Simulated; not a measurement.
# (ZnS)1(MgS)3 [0001] superlattice, started as wurtzite: phonon inputs changed, part 2 of 2

Which inputs matter for the phonons of (ZnS)1(MgS)3 [0001] superlattice, started as wurtzite, and which break the run?

DFT PBE, scalar-relativistic, plane waves, PAW.

So far. Step 2 (Linear response at the zone centre): Before it was imposed, the acoustic sum rule was missed by 2.3e-4 eV/Å² and the charge sum rule by 0.012 e. Small misses are needed for a sound result but don't prove that mesh and cutoff are converged. The lowest optical mode is real, 55.8 cm⁻¹.

The structure was built from a prototype and need not be the compound's stable phase.

## (3) Test: one atom moved

The change under test: one atom moved. Away from rest the second derivatives are not those of a minimum. Against the base run the input also has no field response, no Raman tensors and a cap on SCF iterations.

Input file input.yaml:

```yaml
crystal:
  lattice:
    - [3.9958020394, 0.0, 0.0]
    - [-1.9979010197, 3.4604660746, 0.0]
    - [0.0, 0.0, 12.9485548941]
  atoms:
    - { symbol: Mg, position: [0.6866876785, 0.3333333333, 0.2447114924] }
    - { symbol: Mg, position: [0.3333333333, 0.6666666667, 0.4990292321] }
    - { symbol: Mg, position: [0.6666666667, 0.3333333333, 0.7531254508] }
    - { symbol: S, position: [0.3333333333, 0.6666666667, 0.182858344] }
    - { symbol: S, position: [0.6666666667, 0.3333333333, 0.4354688144] }
    - { symbol: S, position: [0.3333333333, 0.6666666667, 0.6896333053] }
    - { symbol: S, position: [0.6666666667, 0.3333333333, 0.9446074875] }
    - { symbol: Zn, position: [0.3333333333, 0.6666666667, 0.0005658735] }
kpoints:
  mp_grid: { grid: [6, 6, 2] }
hamiltonian:
  xc: pbe
scf:
  occupations: { method: fixed }
  max_iter: 90
output:
  eigenvalues: true
phonons:
  method: dfpt
```

Launch:

```bash
$ dft run input.yaml --threads 4 --pin off --max-ram 14336MiB --backend cpu --events-out ev --progress --plain --runs-dir out
```

Numbers of over 12 decimals in the logs are rounded to 6 here.

What it wrote:

```text
[...]
Crystal: 8 atoms, lattice volume = 179.044 Å³
Basis set: ecut = 420 eV, 3523 PW (Γ), exchange–correlation on 54×54×180 points (8 copies of the dense FFT grid, shifted against one another)
Bands: 41, of which v1, the nominal top of the filled ones, is band 33 counted from 1 (32 counted from 0)
Symmetry: 1 space group operations
k-points: 40 of 72 (time reversal used)
[...]
SCF iter   1: F=—  HF=-12708.839976 eV  |F-HF|=—  |Δ(HF+E_count)|=         —  Δρ=7.65e-4  dr2=7.85e-3  ethr=1.77e-3  ⟨swp⟩=5.0  Hψ=5970  notcnv=0  defer=216
[...]
SCF iter  10: F=-12708.836943 eV  HF=-12708.836943 eV  |F-HF|=0.00e0  |Δ(HF+E_count)|=  5.93e-10  Δρ=1.24e-7  dr2=3.07e-11  ethr=1.00e-12  ⟨swp⟩=14.5  Hψ=11223  notcnv=0
SCF 1 converged in 10 iterations: F = -12708.836943 eV  dr2 = 3.07e-11
[...]
SCF converged after 10 iterations
Free energy (F): -12708.836943 eV
[...]
Internal energy: -12708.836943 eV  (E = F + TS)
E sigma→0 (E₀):  -12708.836943 eV
Fermi energy:    3.709412 eV
[...]
--- Band table (eV; the first three rows and the last of 40) ---
  k-point 0: bands = [... 29 lower, 3.2753, 3.6023, 3.6806, 3.7094, 6.3459, 7.5594, 8.3852, 8.5188, ... 4 higher]
  k-point 1: bands = [... 29 lower, 3.3078, 3.3277, 3.6743, 3.7029, 6.6420, 7.6128, 8.0902, 8.4442, ... 4 higher]
  k-point 2: bands = [... 29 lower, 3.0147, 3.1289, 3.4800, 3.5216, 7.3827, 8.3492, 8.9886, 9.1652, ... 4 higher]
  k-point 39: bands = [... 29 lower, 2.7291, 2.8738, 2.8792, 3.0148, 7.4613, 8.0973, 8.2194, 8.4413, ... 4 higher]
[...]
k mesh reduced under 1 symmetry operation, with k and −k counted as one. Each operation leaves every solved perturbation unchanged. A smaller set is not used because the run's symmetry group and k mesh have no further operation
  ASR residual: 2.739e-4 → 0.000e0 eV/Å²; symmetrization residual: 5.560e-6 eV/Å²
[...]
non-analytic LO–TO correction: not included (Born effective charges unavailable; polar crystals: no LO–TO splitting at Γ)
```

Run time: 3.4 min. Hardware: 4 threads of Arm Neoverse V1, shared host; peak memory 1.3 GiB.

The run finished. A setting was moved off its sound value on purpose, so it serves as a test and not as the result.

The fault put into the input: an atom off its rest position.

## (4) Test: no field response

The change under test: no field response. Without Born charges the interpolation lacks the dipole term. Against the base run the input also has a 2×2×1 q mesh and no Raman tensors.

Edit input.yaml of step 3 so:

```diff
@@ -6,3 +6,3 @@
   atoms:
-    - { symbol: Mg, position: [0.6866876785, 0.3333333333, 0.2447114924] }
+    - { symbol: Mg, position: [0.6666666667, 0.3333333333, 0.2447114924] }
     - { symbol: Mg, position: [0.3333333333, 0.6666666667, 0.4990292321] }
@@ -20,3 +20,2 @@
   occupations: { method: fixed }
-  max_iter: 90
 output:
@@ -25 +24,9 @@
   method: dfpt
+  qmesh: [2, 2, 1]
+  temperatures: { t_max: 1000, t_step: 50 }
+  qpath:
+    path:
+      - [[0.0, 0.0, 0.0], [0.5, 0.0, 0.0], [0.33333333, 0.33333333, 0.0], [0.0, 0.0, 0.0], [0.0, 0.0, 0.5], [0.5, 0.0, 0.5], [0.33333333, 0.33333333, 0.5], [0.0, 0.0, 0.5]]
+      - [[0.5, 0.0, 0.5], [0.5, 0.0, 0.0]]
+      - [[0.33333333, 0.33333333, 0.5], [0.33333333, 0.33333333, 0.0]]
+    npoints: 10
```

What it wrote:

```text
[...]
Crystal: 8 atoms, lattice volume = 179.044 Å³
Basis set: ecut = 420 eV, 3523 PW (Γ), exchange–correlation on 54×54×180 points (8 copies of the dense FFT grid, shifted against one another)
Bands: 41, of which v1, the nominal top of the filled ones, is band 33 counted from 1 (32 counted from 0)
Symmetry: 6 space group operations
k-points: 14 of 72 (time reversal used)
[...]
SCF iter   1: F=—  HF=-12708.859039 eV  |F-HF|=—  |Δ(HF+E_count)|=         —  Δρ=7.57e-4  dr2=7.99e-3  ethr=1.77e-3  ⟨swp⟩=4.9  Hψ=2106  notcnv=0  defer=75
[...]
SCF iter  11: F=-12708.856137 eV  HF=-12708.856137 eV  |F-HF|=0.00e0  |Δ(HF+E_count)|=  1.82e-11  Δρ=3.51e-8  dr2=4.41e-12  ethr=1.00e-12  ⟨swp⟩=13.9  Hψ=3482  notcnv=0
SCF 1 converged in 11 iterations: F = -12708.856137 eV  dr2 = 4.41e-12
[...]
NSCF: frozen V_eff on 14 k-points
[...]
DFPT response loops at q = (0, 0, 0) (fractional): preconditioner auto → Resta (q_TF=auto, 2.310 Å⁻¹)  ε∞=4.8 (no band partly filled); β = 1.00, the filter's whole step (`scf.mixing.beta` (0.50) is not read by the response loops at its default; to damp them type it under 1.00, their step now; it binds the ground state too); Broyden in place of MSR1
[...]
SCF converged after 11 iterations
Free energy (F): -12708.856137 eV
[...]
Internal energy: -12708.856137 eV  (E = F + TS)
E sigma→0 (E₀):  -12708.856137 eV
Fermi energy:    3.693344 eV
[...]
--- Band table (eV; the first three rows and the last of 14) ---
  k-point 0: bands = [... 29 lower, 3.2732, 3.6029, 3.6933, 3.6933, 6.3465, 7.5610, 8.3862, 8.5213, ... 4 higher]
  k-point 1: bands = [... 29 lower, 3.3160, 3.3160, 3.6872, 3.6872, 6.6424, 7.6146, 8.0916, 8.4463, ... 4 higher]
  k-point 2: bands = [... 29 lower, 3.0081, 3.1289, 3.4828, 3.5167, 7.3834, 8.3507, 8.9907, 9.1675, ... 4 higher]
  k-point 13: bands = [... 29 lower, 2.4426, 2.5401, 2.6043, 2.6264, 8.7051, 8.9643, 9.0259, 9.7769, ... 4 higher]
--- Phonons (Γ-DFPT): 16 representative perturbations + reference (Σ response iterations 52) ---
  ASR residual: 2.383e-4 → 0.000e0 eV/Å²; symmetrization residual: 5.974e-6 eV/Å²
[...]
--- Phonons (arbitrary-q DFPT): 2 irreducible q on the 2×2×1 mesh ---
  q = [0.0000, 0.0000, 0.0000] (star 1, of the zone-centre solve; hermiticity 1.33e-6, symmetrization 1.85e-12): 0.00 0.00 0.00 55.76 55.76 67.72 67.72 82.42 82.42 137.74 171.02 223.97 223.97 245.88 293.52 318.79 330.20 330.20 332.89 332.89 342.12 342.12 364.29 386.28
  q = [0.0000, -0.5000, 0.0000] (star 3, 24 solved perturbations on 26 of 72 k-point pairs; hermiticity 1.46e-6, symmetrization 3.31e-12): 75.19 90.05 94.13 97.46 108.67 117.19 117.92 145.30 187.42 237.27 238.13 263.55 270.48 273.04 281.86 323.14 324.31 329.36 329.69 330.70 334.53 341.37 347.01 348.50
  sum rule: each row above includes the acoustic sum rule's correction from the zone centre's row sums; it moved no ω² by more than (1.63 cm⁻¹)²
  mesh force constants: q→R imaginary residual 1.39e-17; ASR residual 2.383e-4 → 0.000e0 eV/Å²; symmetrization residual 7.105e-15 eV/Å²
  interpolated dispersion: 93 rows × 24 modes
  density of states and harmonic sums: on the 18×18×5 q-mesh, interpolated from the force constants of a 2×2×1 supercell (no non-analytic term)
  largest difference from the sums on the solved wave vectors: F 1.26e-1 eV, S 1.89e-4 and C_V 6.32e-5 eV/K
  zero-point energy: 0.339362 eV/cell   skipped modes (ω ≤ 0): 6, of them read as no rigid motion or as one in doubt: 3 (1.481e-2 modes/cell left out, lowest -5.10 cm⁻¹)   left out of the sums: 6.94e-4 of the cell's modes: C_V's classical limit lies that fraction below 3 k_B per atom; for a crystal, a wire or a layer, F and S can be off by more, and a phonons.interpolated_qmesh denser along its periods is the remedy for the sampling
```

Elapsed: 3.8 min, on 4 threads; peak memory 0.99 GiB; 15 min of CPU time.

This step gave:

```
sum-rule residual before enforcement                    : 2.38e-4 eV/Å²
lowest frequency on the path                            : 0 cm⁻¹
highest frequency on the path or at a solved wavevector : 386.3 cm⁻¹
lowest mode on the q mesh (acoustic modes at Γ apart)   : 55.76 cm⁻¹
```

Frequencies (cm⁻¹) solved at each irreducible wavevector; negative means imaginary. Frequencies by wavevector, by row:

```
q in reciprocal lattice units  star  mode 1  mode 2  mode 3  mode 4  mode 22  mode 23  mode 24
                        0 0 0     1       0       0       0    55.8    342.1    364.3    386.3
                     0 -0.5 0     3    75.2      90    94.1    97.5    341.4      347    348.5
```

Without the LO-TO term. Patterns of degenerate modes are one choice out of their space. The modes at Γ (shares of kinetic energy by element, %):

```
mode  frequency (cm⁻¹)  symmetry  Mg %  S %  Zn %
   1               0.0  acoustic    27   48    25
   2               0.0  acoustic    27   48    25
   3               0.0  acoustic    27   48    25
   4              55.8         E    22   42    36
   5              55.8         E    22   42    36
   6              67.7         E    43   55     2
   7              67.7         E    43   55     2
   8              82.4         E    39   51    10
   9              82.4         E    39   51    10
  10             137.7        A1    18   37    44
  11             171.0        A1    43   57     0
  12             224.0         E     0   72    28
  13             224.0         E     0   72    28
  14             245.9        A1    30   48    21
  15             293.5        A1    12   82     6
  16             318.8        A1    58   42     0
  17             330.2         E    56   44     0
  18             330.2         E    56   44     0
  19             332.9         E    57   43     0
  20             332.9         E    57   43     0
  21             342.1         E    56   44     0
  22             342.1         E    56   44     0
  23             364.3        A1    55   42     3
  24             386.3        A1    56   44     0
```

With no field response the modes at Γ move by less than 0.1 cm⁻¹.

## (5) Results

```json
{
 "highest optical mode at the zone centre (no LO-TO term), base": "386 cm⁻¹",
 "lowest optical zone-centre mode, base": "55.8 cm⁻¹",
 "highest optical mode at the zone centre (no LO-TO term), no field response": "386 cm⁻¹",
 "lowest optical zone-centre mode, no field response": "55.8 cm⁻¹"
}
```

With one atom moved the lowest optical mode at Γ goes from 55.8 to 55.4 cm⁻¹ and the highest from 386.3 to 395.8 cm⁻¹, and the result is not to be trusted. With no field response the modes at Γ move by less than 0.1 cm⁻¹. With the field response the log warns that the k mesh is coarse for the force constants too, so the frequencies may not be converged. The starting cell was built on a prototype and not taken from a measurement, so the phase need not exist. These are harmonic frequencies at zero temperature: anharmonic shifts, linewidths and thermal expansion are left out.

[Logs are printed without paths, hosts, clocks, repeated set-up lines and the standing remarks that a program may print on its own settings, such as how far it seeks lower states.]

[Hosts, paths, dates, database ids (printed as entryN), source tags and the programs' standing remarks are cut or masked in the printed files.]
